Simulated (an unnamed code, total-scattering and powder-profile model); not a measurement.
# A powder scan of Al2Si2Pb

Simulated profile: kinematic lines, pseudo-Voigt shape with a Gaussian part from the instrument and a Lorentzian part 0.9λ/(D cos θ) + 4ε tan θ from the sample; no absorption or asymmetry.

Set-up: Mo Kα1+Kα2 X-rays, λ = 0.709319 Å (Kα1); 2° to 30° in steps of 0.013°; instrument width H² = U tan²θ + V tan θ + W with U = 0.0117, V = -0.00337, W = 0.0051 deg²; strongest peak 100000 counts, Poisson noise, background 1 % of it at low angle. The phase is pure Al2Si2Pb. A made-up structure: cell and coordinates come from a PBEsol relaxation of a made-up starting structure. Peaks picked from the smoothed scan:

| 2θ (°) | height | FWHM (°) |
| --- | --- | --- |
| 5.608 | 63.6 | 0.083 |
| 11.214 | 9.8 | 0.108 |
| 11.468 | 27.2 | 0.111 |
| 12.769 | 100.0 | 0.117 |
| 16.062 | 58.5 | 0.076 |
| 16.158 | 29.6 | 0.035 |
| 16.850 | 9.8 | 0.075 |
| 16.951 | 4.9 | 0.041 |
| 19.924 | 29.0 | 0.072 |
| 20.046 | 14.3 | 0.054 |
| 20.428 | 21.6 | 0.072 |
| 20.553 | 10.8 | 0.056 |
| 20.711 | 14.1 | 0.068 |
| 20.838 | 6.9 | 0.055 |
| 22.530 | 2.9 | 0.070 |
| 22.669 | 1.5 | 0.060 |
| 22.918 | 9.3 | 0.072 |
| 23.052 | 8.7 | 0.064 |
| 23.188 | 2.2 | 0.053 |
| 23.735 | 18.2 | 0.071 |
| 23.881 | 8.8 | 0.065 |
| 25.348 | 12.1 | 0.071 |
| 25.504 | 6.0 | 0.066 |
| 25.696 | 15.0 | 0.071 |
| 25.854 | 7.6 | 0.066 |
| 26.206 | 16.0 | 0.072 |
| 26.368 | 7.8 | 0.068 |
| 28.267 | 1.7 | 0.075 |
| 28.443 | 0.8 | 0.073 |
| 28.687 | 7.7 | 0.071 |
| 28.864 | 3.6 | 0.073 |

Picked widths are read at half the prominence, so those of peaks with close neighbours or at the end of the range are artefacts. Some picked peaks are Kα2 partners.

**Task.** Index the well-separated peaks and refine the cell.

On hexagonal axes (1/d² = 4(h² + hk + k²)/(3a²) + l²/c²) the peaks free of neighbours at other d are 5.608° = 001, 11.214° = 002, 11.468° = 100, 12.769° = 101, 16.062° = 012, 16.850° = 003, 19.924° = 110, 22.530° = 004, 23.735° = 201, 25.348° = 104, 25.696° = 202, 26.206° = 113, 28.687° = 023. Least squares on the picked positions gives a = 4.1000 Å, c = 7.2616 Å, r.m.s. 0.0028° in 2θ. The other picked peaks are weak, overlap or lie at the end of the range, and are left out of the fit. Where Kα1 and Kα2 aren't resolved the maximum lies above the Kα1 position, which biases the cell low.

The simulation used a = 4.1001 Å, c = 7.2619 Å in P-3m1, with an ideal sample; 18 lines above 0.2 % of the strongest lie in the range and 31 maxima were picked. The fitted edges miss the true ones by up to 0.0003 Å.

In the true structure no condition holds for general hkl: the lattice is primitive. The space group sets no further condition on zones or rows. Absences alone leave P3, P-3, P312, P321, P3m1, P31m, P-31m, P-3m1, P6, P-6, P6/m, P622, P6mm, P-6m2, P-62m and P6/mmm; intensities must choose among them.

Run time: 5.7 s on 4 threads of Intel Xeon Platinum 8488C (Sapphire Rapids), shared host (unnamed code, cell relaxation, PBEsol, Al2Si2Pb, 5 atoms, k-mesh 8×8×4, cutoff 420 eV).

[A formula made up here can match a known compound.]
